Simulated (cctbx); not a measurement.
# Which space group?

Cell: a = 13.1130 Å, b = 6.0430 Å, c = 5.8440 Å, α = 90.00°, β = 90.00°, γ = 90.00°. Expected content of the cell: Sn12 Pd4 Co4 Ti4.

Simulated single-crystal data (cctbx): Mo Kα, λ = 0.71073 Å, to d = 0.84 Å, 70 % of the full sphere, strongest reflection 40000 counts, noise from counting, a 4 % proportional error and a noise floor of 15 counts (s.d.); no absorption.

A first pass over the reflections prints:

```text
2289 reflections to d = 0.840 A
centring   violations  <I/sigma> of those
    A        780 of  1161     10.2
    B        818 of  1165     12.1
    C        852 of  1168     12.2
    I        805 of  1132     12.3
    R       1088 of  1535     12.2
    F       1225 of  1747     11.5
Laue class    unique    Rint  (classes that these axes allow; Friedel mates merged)
P -1             1482   0.028
P 1 2/m 1         876   0.031
P 1 1 2/m         879   0.032
P 2/m 1 1         840   0.032
P m m m           511   0.034
space group    extra absences  I>4sigma  <I/sigma>
P 2 2 2                 0          0         -  acentric
P 2 2 21                5          0      -0.2  acentric
P 2 21 2                4          0       0.0  acentric
P 2 21 21               9          0      -0.1  acentric
P m m 2                 0          0         -  acentric
P 2 m m                 0          0         -  acentric
P m 2 m                 0          0         -  acentric
P m c 21              115          0      -0.1  acentric
P b 21 m               56          0       0.0  acentric
P b m 2                56          0       0.0  acentric
P 2 c m               115          0      -0.1  acentric
P b c 21              171          0      -0.0  acentric
P m m m                 0          0         -  centric
P b m m                56          0       0.0  centric
P m c m               115          0      -0.1  centric
P b c m               171          0      -0.0  centric
Wilson B = 0.90 A^2   <|E^2-1|> = 0.965 (0.968 centric, 0.736 acentric)   E^2>4: 4.3 %
shell (A)         n   <I/sigma>
13.11 - 1.68     78     24.9
 1.68 - 1.33     70     19.5
 1.33 - 1.16     63     26.1
 1.16 - 1.06     62     24.1
 1.06 - 0.98     60     23.1
 0.98 - 0.92     65     23.0
 0.92 - 0.88     58     20.7
 0.88 - 0.84     55     18.4
```

Q: Read the symmetry from these tables.

Every centring test has many violations, so the lattice is primitive.

Rint stays low (0.028 to 0.034) up to P m m m, the highest class in these axes.

16 settings pass the absence test. The most absences obeyed, 171, belong to P b c 21 and P b c m, which absences can't tell apart.

⟨|E²−1|⟩ = 0.965 leans to a centrosymmetric structure. The Wilson B of 0.90 Å² means U ≈ 0.0114 Å².

The true group is Pbcm (no. 57), Laue class mmm, centrosymmetric. The tables only narrow the choice to the tied entries; cell content, site symmetry and trial solutions must settle it.

The model is made up (kin elements in a known structure type, no relaxation), so it says nothing on whether the phase exists.

Run time: 0.57 s on 1 thread of Arm Neoverse N1, shared host (cctbx, space-group search, TiCoSn3Pd).

[Logs are printed without paths, hosts, clocks, repeated set-up lines and the standing remarks that a program may print on its own settings, such as how far it seeks lower states.]
